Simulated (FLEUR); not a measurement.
# Magnetic state of FePt (Tetraferroplatinum) from several starts, part 2 of 3

A self-consistent run ends on one state, which hangs on the start. Several orders of FePt (Tetraferroplatinum) are started in FLEUR and their energies compared.

FLEUR MaX-R8.1; PBEsol; all-electron FLAPW, Dirac cores, scalar-relativistic bands.

So far, largest spin moment in the muffin-tin sphere (μB): step 2 (run 1 (ferro +)) 2.96.

## 3. Start 2: antiferro q=(0,1/2,0) +-

An opposed order shows whether neighbours prefer unlike signs.

The cell is doubled to 4 atoms to hold this order. The mesh is halved along the doubled vector, so that both cells sample the same points. The k list default-1 (kpts.xml, not shown) is a Γ-centred 14×7×14 mesh.

The input, inp.xml:

```
<?xml version="1.0" encoding="UTF-8" standalone="no"?>
<fleurInput fleurInputVersion="0.39">
   <comment>
      FePt
   </comment>
   <calculationSetup>
      <cutoffs Kmax="3.6" Gmax="10.8" GmaxXC="10.8" numbands="0"/>
      <scfLoop itmax="90" minDistance="0.00002" maxIterBroyd="15" imix="Anderson" alpha="0.05" precondParam="0.0" spinf="2.0" sdNocoIR="T"/>
      <coreElectrons ctail="T" frcor="F" kcrel="1" coretail_lmax="0"/>
      <xcFunctional name="PBEs" relativisticCorrections="F"/>
      <magnetism jspins="2"/>
      <soc l_soc="F" theta="0.0" phi="0.0" spav="F"/>
      <expertModes spex="0" secvar="F"/>
      <geometryOptimization l_f="F" forcealpha="1.0" forcemix="BFGS" epsdisp="0.00001" epsforce="0.00001"/>
      <ldaU l_linMix="F" mixParam="0.05" spinf="1.0"/>
   </calculationSetup>
   <cell>
      <bzIntegration valenceElectrons="64.0" mode="hist" fermiSmearingEnergy="0.00183747">
         <kPointListSelection listName="default-1"/>
         <xi:include xmlns:xi="http://www.w3.org/2001/XInclude" href="kpts.xml"> </xi:include>
      </bzIntegration>
      <xi:include xmlns:xi="http://www.w3.org/2001/XInclude" href="sym.xml"> </xi:include>
      <bulkLattice scale="1.0">
         <bravaisMatrix>
            <row-1>    5.1466691003480998     0.0000000000000000     0.0000000000000000</row-1>
            <row-2>    0.0000000000000000    10.2933382006961995     0.0000000000000000</row-2>
            <row-3>    0.0000000000000000     0.0000000000000000     7.0297811835120001</row-3>
         </bravaisMatrix>
      </bulkLattice>
   </cell>
   <atomSpecies>
      <species name="Iron (Fe) 2.800" element="Fe" atomicNumber="26">
         <mtSphere radius="2.47" gridPoints="817" logIncrement="0.015"/>
         <atomicCutoffs lmax="10" lnonsphr="8"/>
         <electronConfig flipSpins="F">
            <coreConfig>(1s1/2) (2s1/2) (2p1/2) (2p3/2)</coreConfig>
            <valenceConfig>(3s1/2) (3p1/2) (3p3/2) (4s1/2) (3d3/2) (3d5/2)</valenceConfig>
            <stateOccupation state="(3d3/2)" spinUp="1.4" spinDown="1.0"/>
            <stateOccupation state="(3d5/2)" spinUp="3.0" spinDown="0.6"/>
         </electronConfig>
         <energyParameters s="4" p="4" d="3" f="4"/>
         <lo type="SCLO" l="0" n="3" eDeriv="0"/>
         <lo type="SCLO" l="1" n="3" eDeriv="0"/>
      </species>
      <species name="Iron (Fe) -2.800" element="Fe" atomicNumber="26">
         <mtSphere radius="2.47" gridPoints="817" logIncrement="0.015"/>
         <atomicCutoffs lmax="10" lnonsphr="8"/>
         <electronConfig flipSpins="F">
            <coreConfig>(1s1/2) (2s1/2) (2p1/2) (2p3/2)</coreConfig>
            <valenceConfig>(3s1/2) (3p1/2) (3p3/2) (4s1/2) (3d3/2) (3d5/2)</valenceConfig>
            <stateOccupation state="(3d3/2)" spinUp="1.0" spinDown="1.4"/>
            <stateOccupation state="(3d5/2)" spinUp="0.6" spinDown="3.0"/>
         </electronConfig>
         <energyParameters s="4" p="4" d="3" f="4"/>
         <lo type="SCLO" l="0" n="3" eDeriv="0"/>
         <lo type="SCLO" l="1" n="3" eDeriv="0"/>
      </species>
      <species name="Platinum (Pt)" element="Pt" atomicNumber="78">
         <mtSphere radius="2.47" gridPoints="817" logIncrement="0.016"/>
         <atomicCutoffs lmax="10" lnonsphr="8"/>
         <electronConfig flipSpins="F">
            <coreConfig>(1s1/2) (2s1/2) (2p1/2) (2p3/2) (3s1/2) (3p1/2) (3p3/2) (4s1/2) (3d3/2) (3d5/2) (4p1/2) (4p3/2) (5s1/2) (4d3/2) (4d5/2) (4f5/2) (4f7/2)</coreConfig>
            <valenceConfig>(5p1/2) (5p3/2) (6s1/2) (5d3/2) (5d5/2)</valenceConfig>
            <stateOccupation state="(6s1/2)" spinUp="0.500000" spinDown="0.500000"/>
            <stateOccupation state="(5d3/2)" spinUp="1.800000" spinDown="1.800000"/>
            <stateOccupation state="(5d5/2)" spinUp="2.700000" spinDown="2.700000"/>
         </electronConfig>
         <energyParameters s="6" p="6" d="5" f="5"/>
         <lo type="SCLO" l="1" n="5" eDeriv="0"/>
      </species>
   </atomSpecies>
   <atomGroups>
      <atomGroup species="Iron (Fe) 2.800">
         <relPos label="                   1">.0000000000 .0000000000 .0000000000</relPos>
         <force calculate="T" relaxXYZ="TTT"/>
      </atomGroup>
      <atomGroup species="Iron (Fe) -2.800">
         <relPos label="                   2">.0000000000 1.000/2.000 .0000000000</relPos>
         <force calculate="T" relaxXYZ="TTT"/>
      </atomGroup>
      <atomGroup species="Platinum (Pt)">
         <relPos label="                   3">1.000/2.000 1.000/4.000 1.000/2.000</relPos>
         <relPos label="                   4">1.000/2.000 -1.000/4.000 1.000/2.000</relPos>
         <force calculate="T" relaxXYZ="TTT"/>
      </atomGroup>
   </atomGroups>
   <output dos="F" band="F" slice="F">
      <bandDOS minEnergy="-.5*Htr" maxEnergy="0.5*Htr" sigma="0.015" storeEVData="T"/>
      <plotting iplot="0" polar="F">
         <plot TwoD="T" vec1="  1.0  0.0  0.0" vec2="  0.0  1.0  0.0" vec3="  0.0  0.0  1.0" zero="  0.0  0.0  0.0" file="plot"/>
      </plotting>
      <moessbauerParams electricFieldGradient="F" isomerShift="T" coreHyperfine="T" valenceHyperfine="T"/>
   </output>
</fleurInput>
```

The input, crystal.txt:

```
FePt
&input film=F cartesian=F /
2.72350000000  0.00000000000  0.00000000000
0.00000000000  5.44700000000  0.00000000000
0.00000000000  0.00000000000  3.72000000000
1.8897261246
1.0 1.0 1.0

4
26 0.00000000000  0.00000000000  0.00000000000 : 2.800
26 0.00000000000  0.50000000000  0.00000000000 : -2.800
78 0.50000000000  0.25000000000  0.50000000000
78 0.50000000000  0.75000000000  0.50000000000

&kpt div1=14 div2=7 div3=14 gamma=T /
```

Run with:

```
$ OMP_NUM_THREADS=1 inpgen -f crystal.txt > inpgen.log  # inp.xml is then edited as shown
$ OMP_NUM_THREADS=1 mpirun -n 4 fleur_MPI > fleur.log
```

Log:

```text
[banner, memory and clock lines left out]
Welcome to FLEUR        (www.flapw.de)
      MaX-Release 8.1          (www.max-centre.eu)

 ========== k-point set info ==========
 Selected k-point list: default-1
 k-point list type: mesh
 14 x 7 x 14
 Number of k points: 256

 ------------Calculation Setup---------------------------
 Number of PE/node        :            4
 Number of OMP-threads    :            1
 k-points in parallel     :            4
 pe's per k-point         :            1
 No of k-point loops      :           64
 Eigenvalue solver        :       lapack
 Number of basis functions:          328
 Approximate size of matrices (H+S) per k-point:         0.002 GB
 [... lines of the core solver left out ...]
 Iteration:     1   Distance:      38.39565050 me/bohr^3
 Iteration:     2   Distance:      16.95188167 me/bohr^3
 Iteration:     3   Distance:      13.64241403 me/bohr^3
 Iteration:     4   Distance:       9.15150005 me/bohr^3
 Iteration:     5   Distance:       6.55543240 me/bohr^3
 Iteration:     6   Distance:       6.58336498 me/bohr^3
 Iteration:     7   Distance:       3.19649261 me/bohr^3
 Iteration:     8   Distance:       1.80173944 me/bohr^3
 Iteration:     9   Distance:       0.73262701 me/bohr^3
 Iteration:    10   Distance:       0.90199688 me/bohr^3
 Iteration:    11   Distance:       0.44401931 me/bohr^3
 Iteration:    12   Distance:       0.37583829 me/bohr^3
 Iteration:    13   Distance:       0.05557358 me/bohr^3
 Iteration:    14   Distance:       0.05064136 me/bohr^3
 Iteration:    15   Distance:       0.02842784 me/bohr^3
 Iteration:    16   Distance:       0.02362989 me/bohr^3
 Iteration:    17   Distance:       0.01800272 me/bohr^3
 Iteration:    18   Distance:       0.01210738 me/bohr^3
 Iteration:    19   Distance:       0.00682250 me/bohr^3
 Iteration:    20   Distance:       0.00391327 me/bohr^3
 Iteration:    21   Distance:       0.00111583 me/bohr^3
 Iteration:    22   Distance:       0.00108835 me/bohr^3
 Iteration:    23   Distance:       0.00026090 me/bohr^3
 Iteration:    24   Distance:       0.00015244 me/bohr^3
 Iteration:    25   Distance:       0.00008133 me/bohr^3
 Iteration:    26   Distance:       0.00006054 me/bohr^3
 Iteration:    27   Distance:       0.00001577 me/bohr^3

 ********************************************************************
 Run finished successfully
 Stop message:
   all done
 ********************************************************************

--- out.xml (last complete iteration) ---
<iteration numberForCurrentRun="   27" overallNumber="   27">
         [... left out ...]
         <bandgap value="0.0006297638" units="eV"/>
         <sumValenceSingleParticleEnergies value="-37.0235419645" units="Htr"/>
         <FermiEnergy value="0.4275164585" units="Htr"/>
         <valenceDensity>
            <mtCharges spin="1">
               <mtCharge atomType="1" total="9.0622998" s="1.2348441" p="3.2525359" d="4.5412417" f="0.0249281"/>
               <mtCharge atomType="2" total="6.1396339" s="1.2094410" p="3.2376753" d="1.6576774" f="0.0257105"/>
               <mtCharge atomType="3" total="7.2458192" s="0.2701491" p="3.1960198" d="3.7491502" f="0.0238343"/>
            </mtCharges>
            <mtCharges spin="2">
               <mtCharge atomType="1" total="6.1396227" s="1.2094399" p="3.2376735" d="1.6576694" f="0.0257104"/>
               <mtCharge atomType="2" total="9.0622990" s="1.2348455" p="3.2525378" d="4.5412376" f="0.0249282"/>
               <mtCharge atomType="3" total="7.2458220" s="0.2701491" p="3.1960197" d="3.7491533" f="0.0238343"/>
            </mtCharges>
            <spinDependentCharge spin="1" total="32.0000033" interstitial="2.3064313" mtSpheres="29.6935720"/>
            <spinDependentCharge spin="2" total="31.9999967" interstitial="2.3064309" mtSpheres="29.6935658"/>
            <totalCharge value="64.0000000000"/>
         </valenceDensity>
         [... left out ...]
         <magneticMomentsInMTSpheres units="muBohr">
            <globalMagMoment atomType="1" vec="0.00000   0.00000   2.92269"/>
            <localMagMoment atomType="1" vec="0.00000   0.00000   2.92269"/>
            <globalMagMoment atomType="2" vec="0.00000   0.00000  -2.92268"/>
            <localMagMoment atomType="2" vec="0.00000   0.00000  -2.92268"/>
            <globalMagMoment atomType="3" vec="0.00000   0.00000   0.00000"/>
            <localMagMoment atomType="3" vec="0.00000   0.00000   0.00000"/>
         </magneticMomentsInMTSpheres>
         [... left out ...]
         <totalEnergy value="   -39426.4772550099" units="Htr">
            <sumOfEigenvalues value="   -24116.8302515435">
               <coreElectrons value="-24079.8067095790"/>
               <valenceElectrons value="-37.0235419645"/>
            </sumOfEigenvalues>
            <densityCoulombPotentialIntegral value="-67828.8570263605"/>
            <densityEffectivePotentialIntegral value="-68899.9832574269"/>
            <chargeDenXCDenIntegral value="-813.7615446104"/>
            <FockExchangeEnergyValence value="0.0000000000"/>
            <FockExchangeEnergyCore value="0.0000000000"/>
         [... left out ...]
            <tkbTimesEntropy value="0.0011923218"/>
            <freeEnergy value="-39426.4784473317"/>
            <extrapolationTo0K value="-39426.4778511708"/>
         </totalEnergy>
         <densityConvergence units="me/bohr^3">
            <chargeDensity spin="1" distance="0.0000095285"/>
            <chargeDensity spin="2" distance="0.0000091559"/>
            <overallChargeDensity distance="0.0000100346"/>
            <spinDensity distance="0.0000157655"/>
         </densityConvergence>
      </iteration>
```

Run time: 6.5 min. Hardware: 4 MPI ranks of Arm Neoverse N1, shared host; peak memory 0.43 GiB; 26 min of CPU time.

Spin moment in the muffin-tin sphere by atom:

```
atom  spin moment in the muffin-tin sphere (μB)
 Fe1                                       2.92
 Fe2                                      -2.92
 Pt3                                       0.00
 Pt4                                       0.00
```

Numbers from this step:

| Property | Result |
| --- | --- |
| free energy | -1072849.1333 eV |
| program's band gap on this mesh (in a metal only a level spacing) | 6.30e-4 eV |
| magnetization | 0 μB |
| final state | antiferromagnetic |

It lies 13.4 meV a seeded atom over the first start, and its largest moment is 2.92 μB against 2.96 μB.

## 4. Start 3: no spin polarisation

A spinless run gives the zero against which the gain from the moments is read.

The k list default-1 (kpts.xml, not shown) is a Γ-centred 14×14×14 mesh.

inp.xml, as its differences from that of step 3:

```diff
@@ -10,3 +10,3 @@
       <xcFunctional name="PBEs" relativisticCorrections="F"/>
-      <magnetism jspins="2"/>
+      <magnetism jspins="1"/>
       <soc l_soc="F" theta="0.0" phi="0.0" spav="F"/>
@@ -17,3 +17,3 @@
    <cell>
-      <bzIntegration valenceElectrons="64.0" mode="hist" fermiSmearingEnergy="0.00183747">
+      <bzIntegration valenceElectrons="32.0" mode="hist" fermiSmearingEnergy="0.00183747">
          <kPointListSelection listName="default-1"/>
@@ -25,3 +25,3 @@
             <row-1>    5.1466691003480998     0.0000000000000000     0.0000000000000000</row-1>
-            <row-2>    0.0000000000000000    10.2933382006961995     0.0000000000000000</row-2>
+            <row-2>    0.0000000000000000     5.1466691003480998     0.0000000000000000</row-2>
             <row-3>    0.0000000000000000     0.0000000000000000     7.0297811835120001</row-3>
@@ -31,3 +31,3 @@
    <atomSpecies>
-      <species name="Iron (Fe) 2.800" element="Fe" atomicNumber="26">
+      <species name="Iron (Fe)" element="Fe" atomicNumber="26">
          <mtSphere radius="2.47" gridPoints="817" logIncrement="0.015"/>
@@ -37,17 +37,4 @@
             <valenceConfig>(3s1/2) (3p1/2) (3p3/2) (4s1/2) (3d3/2) (3d5/2)</valenceConfig>
-            <stateOccupation state="(3d3/2)" spinUp="1.4" spinDown="1.0"/>
-            <stateOccupation state="(3d5/2)" spinUp="3.0" spinDown="0.6"/>
-         </electronConfig>
-         <energyParameters s="4" p="4" d="3" f="4"/>
-         <lo type="SCLO" l="0" n="3" eDeriv="0"/>
-         <lo type="SCLO" l="1" n="3" eDeriv="0"/>
-      </species>
-      <species name="Iron (Fe) -2.800" element="Fe" atomicNumber="26">
-         <mtSphere radius="2.47" gridPoints="817" logIncrement="0.015"/>
-         <atomicCutoffs lmax="10" lnonsphr="8"/>
-         <electronConfig flipSpins="F">
-            <coreConfig>(1s1/2) (2s1/2) (2p1/2) (2p3/2)</coreConfig>
-            <valenceConfig>(3s1/2) (3p1/2) (3p3/2) (4s1/2) (3d3/2) (3d5/2)</valenceConfig>
-            <stateOccupation state="(3d3/2)" spinUp="1.0" spinDown="1.4"/>
-            <stateOccupation state="(3d5/2)" spinUp="0.6" spinDown="3.0"/>
+            <stateOccupation state="(3d3/2)" spinUp="1.200000" spinDown="1.200000"/>
+            <stateOccupation state="(3d5/2)" spinUp="1.800000" spinDown="1.800000"/>
          </electronConfig>
@@ -72,3 +59,3 @@
    <atomGroups>
-      <atomGroup species="Iron (Fe) 2.800">
+      <atomGroup species="Iron (Fe)">
          <relPos label="                   1">.0000000000 .0000000000 .0000000000</relPos>
@@ -76,9 +63,4 @@
       </atomGroup>
-      <atomGroup species="Iron (Fe) -2.800">
-         <relPos label="                   2">.0000000000 1.000/2.000 .0000000000</relPos>
-         <force calculate="T" relaxXYZ="TTT"/>
-      </atomGroup>
       <atomGroup species="Platinum (Pt)">
-         <relPos label="                   3">1.000/2.000 1.000/4.000 1.000/2.000</relPos>
-         <relPos label="                   4">1.000/2.000 -1.000/4.000 1.000/2.000</relPos>
+         <relPos label="                   2">1.000/2.000 1.000/2.000 1.000/2.000</relPos>
          <force calculate="T" relaxXYZ="TTT"/>
```

The input, crystal.txt:

```
FePt
&input film=F cartesian=F /
2.72350000000  0.00000000000  0.00000000000
0.00000000000  2.72350000000  0.00000000000
0.00000000000  0.00000000000  3.72000000000
1.8897261246
1.0 1.0 1.0

2
26 0.00000000000  0.00000000000  0.00000000000
78 0.50000000000  0.50000000000  0.50000000000

&kpt div1=14 div2=14 div3=14 gamma=T /
```

Log:

```text
[banner, memory and clock lines left out]
Welcome to FLEUR        (www.flapw.de)
      MaX-Release 8.1          (www.max-centre.eu)

 ========== k-point set info ==========
 Selected k-point list: default-1
 k-point list type: mesh
 14 x 14 x 14
 Number of k points: 288

 [... set-up left out ...]
 Iteration:     1   Distance:       0.00000000 me/bohr^3

 ********************************************************************
 Run finished successfully
 Stop message:
   all done
 ********************************************************************
```

The job ended after 3.4 s (4 MPI ranks; peak memory 0.17 GiB).

The run ended without a usable result.

## 5. Energies of the orders

Free energies are divided by the number of seeded atoms, so that cells of unlike size compare. Wavevectors q in the names are fractions of the primitive cell's reciprocal vectors.

Orders:

```
                   start        final state  typed order kept  energy over the lowest (meV a seeded atom)  largest sphere moment (μB)  net moment (μB a primitive cell)  mesh matched  CPU time (s)
                 ferro +      ferromagnetic               yes                                           0                       2.964                             3.284           yes         353.1
antiferro q=(0,1/2,0) +-  antiferromagnetic               yes                                        13.4                       2.923                                 0           yes          1570
```

(Continued in part 3 of 3.)

[Logs and program files are shortened in this print: banners, set-up blocks, solver, clock and traceback lines can be left out without a mark of their own.]

[Logs are printed without paths, hosts, clocks, repeated set-up lines and the standing remarks that a program may print on its own settings, such as how far it seeks lower states.]

[Hosts, paths, dates, database ids (printed as entryN), source tags and the programs' standing remarks are cut or masked in the printed files.]

[Where a cell is said to come from a database of computed structures, the database is the Materials Project.]
